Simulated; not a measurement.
**Hybrid functionals on fluorite-type ZrO2, displaced supercell (96 atoms)**

Aim: see how levels and forces of fluorite-type ZrO2, displaced supercell (96 atoms) change from semilocal to hybrid functionals, and at what cost.

Method: Kohn-Sham DFT, PBE, PAW (set soft_2), plane waves.

### Step 1. Set-up

The cell holds 96 atoms: 32 Zr and 64 O. Cell: a = 10.140 Å, b = 10.140 Å, c = 10.140 Å, α = 90.0°, β = 90.0°, γ = 90.0°. It derives from ZrO2 (fluorite-type), repeated 2×2×2. Fluorite-type ZrO2 (a = 5.07 Å), 2 x 2 x 2 conventional cells; every coordinate displaced by a Gaussian of 0.09 Å.

Limits known from the start: Sampling is at Γ alone, for a cell whose shortest periodic width is 10 Å.

### Step 2. Plane-wave single point

This run is the reference for what follows, at a cutoff of 420 eV.

Input file input.yaml:

```yaml
crystal:
  lattice:
    - [10.14, 0.0, 0.0]
    - [0.0, 10.14, 0.0]
    - [0.0, 0.0, 10.14]
  atoms:
    - { symbol: Zr, position: [0.00108, 0.01155, 0.00548] }
    - { symbol: O, position: [0.13218, 0.12372, 0.11893] }
    - { symbol: O, position: [0.38007, 0.37397, 0.37561] }
    - { symbol: Zr, position: [0.98575, 0.24968, 0.24693] }
    - { symbol: O, position: [0.10918, 0.36963, 0.36991] }
    - { symbol: O, position: [0.39033, 0.11862, 0.12613] }
    - { symbol: Zr, position: [0.23213, 0.00631, 0.26489] }
    - { symbol: O, position: [0.37596, 0.12697, 0.36677] }
    - { symbol: O, position: [0.13065, 0.37559, 0.12799] }
    - { symbol: Zr, position: [0.25489, 0.24047, 0.00208] }
    - { symbol: O, position: [0.37568, 0.37839, 0.10582] }
    - { symbol: O, position: [0.12477, 0.12594, 0.36726] }
    - { symbol: Zr, position: [0.00264, 0.00345, 0.51128] }
    - { symbol: O, position: [0.10549, 0.1234, 0.61346] }
    - { symbol: O, position: [0.37949, 0.38257, 0.88356] }
    - { symbol: Zr, position: [0.9963, 0.24402, 0.74312] }
    - { symbol: O, position: [0.12995, 0.37939, 0.87818] }
    - { symbol: O, position: [0.39155, 0.12199, 0.63368] }
    - { symbol: Zr, position: [0.24683, 0.9998, 0.74948] }
    - { symbol: O, position: [0.38569, 0.1211, 0.88277] }
    - { symbol: O, position: [0.12494, 0.36319, 0.63623] }
    - { symbol: Zr, position: [0.22687, 0.23696, 0.50547] }
    - { symbol: O, position: [0.39022, 0.36124, 0.62527] }
    - { symbol: O, position: [0.12952, 0.11552, 0.89449] }
    - { symbol: Zr, position: [0.01002, 0.50803, 0.99398] }
    - { symbol: O, position: [0.13165, 0.62865, 0.12528] }
    - { symbol: O, position: [0.37273, 0.88096, 0.36968] }
    - { symbol: Zr, position: [0.00626, 0.76179, 0.25565] }
    - { symbol: O, position: [0.11191, 0.87917, 0.37384] }
    - { symbol: O, position: [0.37779, 0.62949, 0.11973] }
    - { symbol: Zr, position: [0.2521, 0.51121, 0.23987] }
    - { symbol: O, position: [0.36568, 0.6233, 0.37722] }
    - { symbol: O, position: [0.11851, 0.8832, 0.13574] }
    - { symbol: Zr, position: [0.247, 0.75434, 0.99835] }
    - { symbol: O, position: [0.36365, 0.86728, 0.1401] }
    - { symbol: O, position: [0.1234, 0.63489, 0.36157] }
    - { symbol: Zr, position: [0.0055, 0.49017, 0.50171] }
    - { symbol: O, position: [0.12539, 0.63503, 0.63378] }
    - { symbol: O, position: [0.37849, 0.87912, 0.86793] }
    - { symbol: Zr, position: [0.99865, 0.73601, 0.76109] }
    - { symbol: O, position: [0.11955, 0.8779, 0.89329] }
    - { symbol: O, position: [0.37701, 0.62251, 0.64142] }
    - { symbol: Zr, position: [0.24545, 0.49302, 0.73715] }
    - { symbol: O, position: [0.38423, 0.6352, 0.86666] }
    - { symbol: O, position: [0.12845, 0.86905, 0.6176] }
    - { symbol: Zr, position: [0.24631, 0.76831, 0.50589] }
    - { symbol: O, position: [0.36792, 0.87375, 0.63092] }
    - { symbol: O, position: [0.10589, 0.6167, 0.8789] }
    - { symbol: Zr, position: [0.50657, 0.99583, 0.99751] }
    - { symbol: O, position: [0.63573, 0.11638, 0.13591] }
    - { symbol: O, position: [0.8739, 0.37521, 0.37468] }
    - { symbol: Zr, position: [0.50417, 0.24927, 0.25109] }
    - { symbol: O, position: [0.61997, 0.36346, 0.37164] }
    - { symbol: O, position: [0.8618, 0.11517, 0.09741] }
    - { symbol: Zr, position: [0.74817, 0.99595, 0.23869] }
    - { symbol: O, position: [0.87954, 0.12362, 0.38655] }
    - { symbol: O, position: [0.61511, 0.37097, 0.12009] }
    - { symbol: Zr, position: [0.73872, 0.26717, 0.99807] }
    - { symbol: O, position: [0.88515, 0.37128, 0.12989] }
    - { symbol: O, position: [0.63016, 0.10894, 0.39174] }
    - { symbol: Zr, position: [0.50298, 0.9843, 0.51737] }
    - { symbol: O, position: [0.62689, 0.12502, 0.61897] }
    - { symbol: O, position: [0.89272, 0.37453, 0.87438] }
    - { symbol: Zr, position: [0.50157, 0.24309, 0.74802] }
    - { symbol: O, position: [0.61406, 0.38704, 0.87368] }
    - { symbol: O, position: [0.88502, 0.12146, 0.61592] }
    - { symbol: Zr, position: [0.75683, 0.0046, 0.74762] }
    - { symbol: O, position: [0.86534, 0.12655, 0.87348] }
    - { symbol: O, position: [0.63314, 0.38167, 0.63813] }
    - { symbol: Zr, position: [0.74761, 0.25244, 0.51679] }
    - { symbol: O, position: [0.85812, 0.3789, 0.63162] }
    - { symbol: O, position: [0.62718, 0.10944, 0.86618] }
    - { symbol: Zr, position: [0.48488, 0.49072, 0.00215] }
    - { symbol: O, position: [0.61751, 0.64255, 0.14843] }
    - { symbol: O, position: [0.86645, 0.8757, 0.38836] }
    - { symbol: Zr, position: [0.50357, 0.75798, 0.24647] }
    - { symbol: O, position: [0.61349, 0.87054, 0.38167] }
    - { symbol: O, position: [0.88581, 0.6231, 0.14349] }
    [... 12 atom lines left out ...]
    - { symbol: Zr, position: [0.75284, 0.51639, 0.74308] }
    - { symbol: O, position: [0.86311, 0.64255, 0.88025] }
    - { symbol: O, position: [0.62905, 0.87845, 0.62334] }
    - { symbol: Zr, position: [0.75429, 0.7335, 0.51243] }
    - { symbol: O, position: [0.87744, 0.86482, 0.61443] }
    - { symbol: O, position: [0.61146, 0.6274, 0.86638] }
kpoints:
  mp_grid: { grid: [1, 1, 1] }
hamiltonian:
  xc: pbe
scf:
  occupations: { method: fixed }
output:
  forces: true
  stress: true
  populations: true
  dos:
    method: { smearing: { sigma: 0.08 } }
    de: 0.1
    projected: { site_lists: { O: [O], Zr: [Zr] } }
  eigenvalues: true
  write_density: true
  write_potential: true
  volumetric_format: npy
```

On the command line:

```console
$ dft run input.yaml --threads 4 --pin off --max-ram 8192MiB --backend cpu --events-out ev --progress --plain --runs-dir out
```

Numbers of over 12 decimals in the logs are rounded to 6 here.

What it wrote:

```text
Engine: dft, aarch64-unknown-linux-gnu
Pseudopotentials: kind: paw
Pseudopotential: Zr, paw, valence charge 12, recommended cutoff 420 eV (normal), Zr.paw
Pseudopotential: O, paw, valence charge 6, recommended cutoff 420 eV (normal), O.paw
Functional definition: PBE
  parameter kappa = 0.804
  parameter beta = 0.066725
  exchange = pbe_x(kappa = kappa, mu = beta*pi^2/3)
  correlation = pbe_c(beta = beta)
Crystal: 96 atoms, lattice volume = 1042.591 Å³
Basis set: ecut = 420 eV, 20341 PW (Γ), exchange–correlation on 144×144×144 points (8 copies of the dense FFT grid, shifted against one another)
Bands: 480, of which v1, the nominal top of the filled ones, is band 384 counted from 1 (383 counted from 0)
Symmetry: 1 space group operations
Space group: P1 (ITA 1), of the structure as read, at distance tolerance 1.0e-4 Å
k-points: 1
Non-local potential: Zr, projectors of the file, l = 0: 3, l = 1: 2, l = 2: 2, l = 3: 2
Non-local potential: O, projectors of the file, l = 0: 2, l = 1: 2, l = 2: 1
PAW form: soft (Blöchl's): semilocal exchange-correlation on the pseudo side does not see the compensation charge
PAW one-centre angular grid: Zr, 590 points (default); XC on 64 Gauss nodes
PAW one-centre angular grid: O, 110 points (default); XC on 64 Gauss nodes
Initial density: superposition of atomic densities (neutral atoms: chi_scale 0, normalization atom), corrected by the library's trained network
Initial wavefunctions: pseudopotential atomic-orbital guess
Functional: x = pbe(κ = 0.804, μ = 0.219515), c = pbe(β = 0.066725)
SCF iter   1: F=—  HF=-170340.615768 eV  |F-HF|=—  |Δ(HF+E_count)|=         —  Δρ=6.06e-3  dr2=5.07e-1  ethr=1.77e-3  ⟨swp⟩=5.0  Hψ=1568  notcnv=0  defer=92
preconditioner: auto → Resta (q_TF=auto, 2.593 Å⁻¹)  ε∞=4.4  [insulator: Δε(μ)=2.227 eV  Ē_g=16.629 eV  n_scr=304 (ndim 8)  ℏωp=30.5 eV  f_vac=0.021  ε∞_Penn≈4.4]
SCF iter   2: F=—  HF=-170340.520846 eV  |F-HF|=—  |Δ(HF+E_count)|=   9.49e-2  Δρ=2.66e-3  dr2=4.42e-2  ethr=6.60e-5  ⟨swp⟩=2.0  Hψ=758  notcnv=0  defer=94
SCF iter   3: F=—  HF=-170340.516972 eV  |F-HF|=—  |Δ(HF+E_count)|=   3.87e-3  Δρ=1.13e-3  dr2=1.14e-2  ethr=5.75e-6  ⟨swp⟩=2.0  Hψ=611  notcnv=0  defer=94
SCF iter   4: F=—  HF=-170340.518340 eV  |F-HF|=—  |Δ(HF+E_count)|=   1.37e-3  Δρ=5.35e-4  dr2=2.60e-3  ethr=1.49e-6  ⟨swp⟩=2.0  Hψ=585  notcnv=0  defer=94
SCF iter   5: F=—  HF=-170340.518371 eV  |F-HF|=—  |Δ(HF+E_count)|=   3.14e-5  Δρ=1.39e-4  dr2=2.10e-4  ethr=3.38e-7  ⟨swp⟩=2.0  Hψ=643  notcnv=0  defer=94
SCF iter   6: F=—  HF=-170340.518449 eV  |F-HF|=—  |Δ(HF+E_count)|=   7.83e-5  Δρ=4.28e-5  dr2=2.02e-5  ethr=2.73e-8  ⟨swp⟩=2.0  Hψ=644  notcnv=0  defer=92
SCF iter   7: F=—  HF=-170340.521096 eV  |F-HF|=—  |Δ(HF+E_count)|=   2.65e-3  Δρ=3.09e-5  dr2=8.85e-6  ethr=2.63e-9  ⟨swp⟩=2.0  Hψ=739  notcnv=0  defer=92
SCF iter   8: F=—  HF=-170340.521097 eV  |F-HF|=—  |Δ(HF+E_count)|=   5.94e-7  Δρ=7.27e-6  dr2=4.38e-7  ethr=1.15e-9  ⟨swp⟩=2.0  Hψ=644  notcnv=0  defer=92
SCF iter   9: F=—  HF=-170340.521097 eV  |F-HF|=—  |Δ(HF+E_count)|=   6.25e-7  Δρ=3.98e-6  dr2=1.44e-7  ethr=1.30e-11  ⟨swp⟩=18.0  Hψ=3841  notcnv=0
SCF iter  10: F=-170340.521097 eV  HF=-170340.521097 eV  |F-HF|=1.05e-9  |Δ(HF+E_count)|=   8.53e-9  Δρ=1.49e-6  dr2=1.96e-8  ethr=1.30e-11  ⟨swp⟩=8.0  Hψ=2820  notcnv=0
SCF 1 converged in 10 iterations: F = -170340.521097 eV  dr2 = 1.96e-8
  greatest PAW one-centre occupation: 0.995 electrons in one spin orbital (limit 2), on the Zr atom at site 75 (counted from 0), in its partial waves of l = 0
SCF converged after 10 iterations
Free energy (F): -170340.521097 eV
Harris-Foulkes:  -170340.521097 eV  (|F-HF|=1.05e-9)
Internal energy: -170340.521097 eV  (E = F + TS)
E sigma→0 (E₀):  -170340.521097 eV
Fermi energy:    13.162658 eV
--- Per-component energies (eV) ---
  E_band       = -1798.720826
  E_kinetic    = 22121.119525
  E_local      = -37041.719357  (includes V_loc(G=0)·N_el)
  E_nonlocal   = 5491.426365
  E_hartree    = 12363.927812
  E_xc         = -10008.163742
  E_vxc        = -12285.301148  (∫ρ·V_xc dr)
  E_paw        = -104615.461418  (= ΣΔE_a)
  E_vpaw       = -4812.255784  (= ΣTr[D̂ρ^β])
  E_aug_tail   = 0.159947  (compensation charges beyond the density's cutoff)
  E_ewald      = -58651.810229
  E_smearing   = -0.000000  (= −TS)
  E_closure    = 0.000000  (closes the sum)
  Σ components = -170340.521097   (vs F -170340.521097, Δ=0.00e0)
--- Forces (eV/Å), atoms counted from 1 ---
  atom   1  Zr    -0.59451125    -2.19987451    -0.03919465
  atom   2  O     -0.95867228     0.78249404     1.80534091
  atom   3  O     -1.39565643     0.40859538    -0.56748150
  atom   4  Zr     0.72108422    -0.13386817     0.44463568
  atom   5  O      1.21332161     0.30256830     2.39241414
  atom   6  O     -1.08969088     0.94046660    -0.48568799
  atom   7  Zr     4.64460430    -1.76143630    -2.81090223
  atom   8  O     -1.40982041     0.27653669     1.82236252
  atom   9  O     -0.46906713    -0.07331400    -0.19457083
  atom  10  Zr     0.89245049     1.21632481     0.82928541
  atom  11  O     -1.48225825    -1.71196220     4.00877573
  atom  12  O     -1.07273278     1.06428747     2.21866334
  atom  13  Zr    -4.06225380    -4.57399883    -4.64315200
  atom  14  O      4.21263383     0.87085096     3.10345750
[...]
atom  95  O      0.69617939     1.11387164     2.36199279
  atom  96  O      2.62323686     0.61387056     0.25324294
  max |Σ_I F_I| component: 4.86e-5 eV/Å
--- Stress (GPa, compression-positive) ---
       14.388882       0.734179      -1.294280
        0.734179      14.683634       0.705525
       -1.294280       0.705525      14.711925
  P = ⅓ Tr σ = 14.5948 GPa (145.948 kbar)
--- Band table (eV) ---
  k-point 0: bands = ["-36.6142", "-36.5849", "-36.5614", "-36.4745", [... 464 levels ...], "18.6840", "18.7466", "18.8073", "18.8202", "18.8327", "18.8925", "18.9028", "18.9379", "19.0200", "19.0454", "19.0667", "19.0975"]
--- Löwdin populations: 96 sites ---
  site symbol       q [e]
     0     Zr     10.5810
     1      O      6.6654
     2      O      6.7239
[...]
95      O      6.7010
  spilling = 0.004450 (of n_electrons = 768.000000)
```

The job ended after 34 s (4 threads of Arm Neoverse V1, shared host; peak memory 1.7 GiB).

Numbers from this run:

| Item | Value |
| --- | --- |
| free energy | -170340.5211 eV |
| free energy per atom | -1774.3804 eV/atom |
| SCF cycles | 10 |
| pressure | 14.59 GPa |
| r.m.s. force component | 1.954 eV/Å |
| longest force | 7.68 eV/Å |
| Fermi energy | 13.16 eV |
| gap (highest filled to lowest empty level) | 1.955 eV |
| spilling of the projection | 0.00445 |

The r.m.s. force component of 2.0 eV/Å and the pressure of 15 GPa set the scale for the differences below.

### Step 3. Functional HSE06

HSE06 mixes in a quarter of exact exchange at short range, which counters self-interaction, at a higher cost.

This step: Kohn-Sham DFT, HSE06, PAW (set soft_2), plane waves.

input.yaml: that of step 2 with these lines changed.

```diff
@@ -10,3 +10,3 @@
 hamiltonian:
-  xc: pbe
+  xc: hse06
 scf:
@@ -22,4 +22 @@
   eigenvalues: true
-  write_density: true
-  write_potential: true
-  volumetric_format: npy
```

What it wrote:

```text
Warning: output.stress: scf.convergence.dr2_threshold = 1e-7 eV (the SCF's general default) is looser than the 1.6e-9 eV advised for a printed stress (1e-10 eV for each atom of the cell: 96, of which 16 are counted). What an SCF threshold leaves in a stress goes as its square root, and in the free energy as the threshold itself, and one threshold admits the most on a small cell: [...]
Warning: output.stress: scf.exx.energy_threshold = 1e-6 eV is looser than the 1.6e-7 eV advised for a stress under a hybrid functional (1e-8 eV for each atom of the cell: 96, of which 16 are counted). Every SCF of the exchange loop can meet its threshold on dr2 while the loop round them stops early: [...]
exact exchange: scf.exx.singularity resolves to wigner_seitz, which cuts the screened interaction at the faces of the exchange supercell's Wigner-Seitz cell, so that each pair interacts once, at the shortest of its separations (the periodic images that this leaves out come, [...]
[...]
davidson cushion auto → on  (no smearing: the cushion is to keep the highest requested band from converging to the state above it; pin scf.eigensolver.cushion to override)
Crystal: 96 atoms, lattice volume = 1042.591 Å³
Basis set: ecut = 420 eV, 20341 PW (Γ), exchange–correlation on 144×144×144 points (8 copies of the dense FFT grid, shifted against one another)
Bands: 480, of which v1, the nominal top of the filled ones, is band 384 counted from 1 (383 counted from 0)
Symmetry: 1 space group operations
[...]
k-points: 1
[...]
SCF iter   1: F=—  HF=-170340.592173 eV  |F-HF|=—  |Δ(HF+E_count)|=         —  Δρ=7.11e-3  dr2=6.46e-1  ethr=1.77e-3  ⟨swp⟩=9.0  Hψ=2223  notcnv=0
[...]
SCF iter   5: F=—  HF=-170340.537269 eV  |F-HF|=—  |Δ(HF+E_count)|=   1.45e-3  Δρ=4.72e-4  dr2=1.76e-3  ethr=8.36e-7  ⟨swp⟩=3.0  Hψ=1174  notcnv=0
SCF iter   6: F=-170340.537372 eV  HF=-170340.537383 eV  |F-HF|=1.09e-5  |Δ(HF+E_count)|=   1.14e-4  Δρ=1.83e-4  dr2=2.06e-4  ethr=2.29e-7  ⟨swp⟩=3.0  Hψ=1157  notcnv=0
SCF 1 stopped early in 6 iterations: F = -170340.537372 eV  dr2 = 2.06e-4
[...]
Exchange kernel: α = 0.2500, screened, ω = 0.2079 Å⁻¹, Wigner–Seitz truncation, v(0) = 912.4881 eV·Å³, q-mesh 1×1×1, nearest image of the exchange supercell L = 10.14 Å, pair-density grid 50×50×50, without the augmentation charges, whose exchange is taken in its separable form (sized by the pseudopotential files, [...]
Frozen-core exchange: fock
SCF iter   1: F=—  HF=-170411.399064 eV  |F-HF|=—  |Δ(HF+E_count)|=         —  Δρ=1.42e-2  dr2=3.52e0  ethr=2.68e-7  ⟨swp⟩=7.0  Hψ=2870  notcnv=0
[...]
SCF iter   7: F=—  HF=-170410.693340 eV  |F-HF|=—  |Δ(HF+E_count)|=   9.05e-3  Δρ=4.07e-4  dr2=2.40e-3  ethr=9.46e-8  ⟨swp⟩=4.0  Hψ=1586  notcnv=0
SCF iter   8: F=-170410.692568 eV  HF=-170410.692720 eV  |F-HF|=1.52e-4  |Δ(HF+E_count)|=   6.20e-4  Δρ=9.85e-5  dr2=1.83e-4  ethr=9.46e-8  ⟨swp⟩=3.0  Hψ=1365  notcnv=0
SCF 2 stopped early in 8 iterations: F = -170410.692568 eV  dr2 = 1.83e-4
  Residual-converged pass: ⟨swp⟩=4.0  Hψ=1544  notcnv=0  max |occ|·‖R‖ = 5.8e-6 eV (tolerance 6.7e-6 eV)  dr2=1.83e-4  dr2_onsite=4.62e-6  max |Δocc| = 0.0e0
[...]
hybrid outer 1: dexx = +5.381e-1 eV, tail = 6.43e-4 eV
[...]
Frozen-core exchange: fock
SCF iter   1: F=—  HF=-170410.690011 eV  |F-HF|=—  |Δ(HF+E_count)|=         —  Δρ=7.75e-5  dr2=4.86e-5  ethr=4.18e-7  ⟨swp⟩=3.0  Hψ=1077  notcnv=0
[...]
SCF iter   6: F=—  HF=-170410.690017 eV  |F-HF|=—  |Δ(HF+E_count)|=   3.67e-7  Δρ=2.66e-6  dr2=6.22e-8  ethr=7.15e-12 (applied; sched 1.76e-12)  ⟨swp⟩=8.0  Hψ=1570  notcnv=0
SCF iter   7: F=-170410.690017 eV  HF=-170410.690017 eV  |F-HF|=1.14e-9  |Δ(HF+E_count)|=   1.68e-8  Δρ=4.70e-7  dr2=3.46e-9  ethr=1.07e-11 (applied; sched 1.76e-12)  ⟨swp⟩=3.0  Hψ=1191  notcnv=0
SCF 3 converged in 7 iterations: F = -170410.690017 eV  dr2 = 3.46e-9
[...]
hybrid outer 2: dexx = +1.667e-5 eV, tail = 4.82e-8 eV, Δε = 7.34e-3 eV (about 7.24e-5 eV left of the loop's levels), ΔF = 6.42e-3 eV/Å (tail 3.05e-4)
hybrid SCF converged: 2 outer / 15 inner (+6 warm-up), last move |dexx| = 1.67e-5 eV, tail = 4.82e-8 eV
Stability not checked: this state was not tested for a lower state beside it, because the functional holds exact exchange (a hybrid, or Hartree-Fock), whose exchange loop this test does not read (fock_operator; see scf.lower_state_search)
Free energy (F): -170410.690018 eV
Frozen-core exchange: fock
[...]
Internal energy: -170410.690018 eV  (E = F + TS)
E sigma→0 (E₀):  -170410.690018 eV
Fermi energy:    12.252545 eV
[...]
Σ components = -170410.690018   (vs F -170410.690018, Δ=0.00e0)
--- Forces (eV/Å), atoms counted from 1 ---
  atom   1  Zr    -0.59403961    -2.42157214    -0.04293304
  atom   2  O     -1.07140237     0.80930937     1.86230749
  atom   3  O     -1.42770970     0.48948944    -0.59361349
  atom   4  Zr     0.88907842     0.05396105     0.55066609
[...]
atom  96  O      2.86114682     0.70271711     0.17862032
  max |Σ_I F_I| component: 2.26e-4 eV/Å
--- Stress (GPa, compression-positive) ---
        7.655946       0.741019      -1.191583
        0.741019       7.974189       0.574855
       -1.191583       0.574855       7.977825
  P = ⅓ Tr σ = 7.8693 GPa (78.693 kbar)
--- Band table (eV) ---
[...]
--- Löwdin populations: 96 sites ---
  site symbol       q [e]
     0     Zr     10.4384
     1      O      6.7324
     2      O      6.7940
[...]
95      O      6.7705
  spilling = 0.005047 (of n_electrons = 768.000000)
```

Run time: 7.1 min. Hardware: 4 threads; peak memory 4.3 GiB; 27 min of CPU time.

The program notes that the exchange threshold is loose for the stress and the SCF threshold is loose for the stress.

Forces differ from the reference by 130 meV/Å r.m.s., 6.6 % of their size; the pressure by -6.7 GPa and the gap by +1.4 eV. It took 7.1 min and 21 cycles; the reference's time can't be set against it, since the two runs asked for unlike analyses.

The run gave:

| Property | Result |
| --- | --- |
| free energy | -170410.6900 eV |
| free energy per atom | -1775.1114 eV/atom |
| SCF cycles | 21 |
| pressure | 7.869 GPa |
| r.m.s. force component | 2.06 eV/Å |
| longest force | 8.119 eV/Å |
| Fermi energy | 12.25 eV |
| gap (highest filled to lowest empty level) | 3.318 eV |
| spilling of the projection | 0.005047 |

Length of the force by element:

| element | coordination | atoms | mean length of the force (eV/Å) | spread | least | most |
| --- | --- | --- | --- | --- | --- | --- |
| O | all | 64 | 2.84 | 1.38 | 0.432 | 7.68 |
| Zr | all | 32 | 3.85 | 1.86 | 0.650 | 8.12 |

Löwdin charges by element (they lack the spilled electrons, 0.040 e an atom on average):

| element | coordination | atoms | mean charge (e) | spread | least | most |
| --- | --- | --- | --- | --- | --- | --- |
| O | all | 64 | -0.740 | 0.0342 | -0.800 | -0.657 |
| Zr | all | 32 | 1.60 | 0.0281 | 1.52 | 1.64 |

Density of states as counts of states in windows of 1 eV (from the Fermi level), total and the larger projections:

| from (eV) | to (eV) | total | O p | Zr d | O s |
| --- | --- | --- | --- | --- | --- |
| -18 | -17 | 18.5 | 0.1 | 1.3 | 15.8 |
| -17 | -9 | 0.0 | 0.0 | 0.0 | 0.0 |
| -9 | -8 | 1.9 | 1.4 | 0.4 | 0.0 |
| -8 | -7 | 11.9 | 8.2 | 2.9 | 0.0 |
| -7 | -6 | 48.5 | 35.2 | 11.2 | 0.2 |
| -6 | -5 | 61.8 | 45.5 | 13.8 | 0.4 |
| -5 | -4 | 62.5 | 50.9 | 7.7 | 1.0 |
| -4 | -3 | 67.9 | 57.4 | 6.9 | 0.9 |
| -3 | -2 | 56.6 | 49.2 | 5.1 | 0.6 |
| -2 | -1 | 41.9 | 38.4 | 2.4 | 0.2 |
| -1 | 0 | 29.9 | 27.9 | 1.3 | 0.1 |
| 0 | 1 | 1.0 | 0.9 | 0.1 | 0.0 |
| 1 | 3 | 0.0 | 0.0 | 0.0 | 0.0 |
| 3 | 4 | 13.7 | 1.4 | 11.8 | 0.1 |
| 4 | 5 | 48.4 | 3.6 | 43.3 | 0.4 |

The curve was stored every 0.10 eV, coarse against its broadening of 0.08 eV, so these counts are rough.

With fixed occupations the program's Fermi level is the highest filled level; weight inside the gap is the broadening of levels at its edges.

Between -26 and -18 eV lie 110 more states.

The stored curve holds about 512 of the 768 electrons; the rest, give or take the few that broadening carries across the Fermi level, lie in deeper levels below its range.

The levels nearest the highest filled one (over half full), pooled over k-points and spins:

| level less the highest filled one (eV) | occupation |
| --- | --- |
| -0.519 | 2 |
| -0.479 | 2 |
| -0.385 | 2 |
| -0.291 | 2 |
| -0.283 | 2 |
| 0 | 2 |
| 3.32 | 0 |
| 3.34 | 0 |
| 3.41 | 0 |
| 3.58 | 0 |
| 3.68 | 0 |
| 3.86 | 0 |

(Continued in part 2 of 3.)

[Logs are printed without paths, hosts, clocks, repeated set-up lines and the standing remarks that a program may print on its own settings, such as how far it seeks lower states.]

[Hosts, paths, dates, database ids (printed as entryN), source tags and the programs' standing remarks are cut or masked in the printed files.]
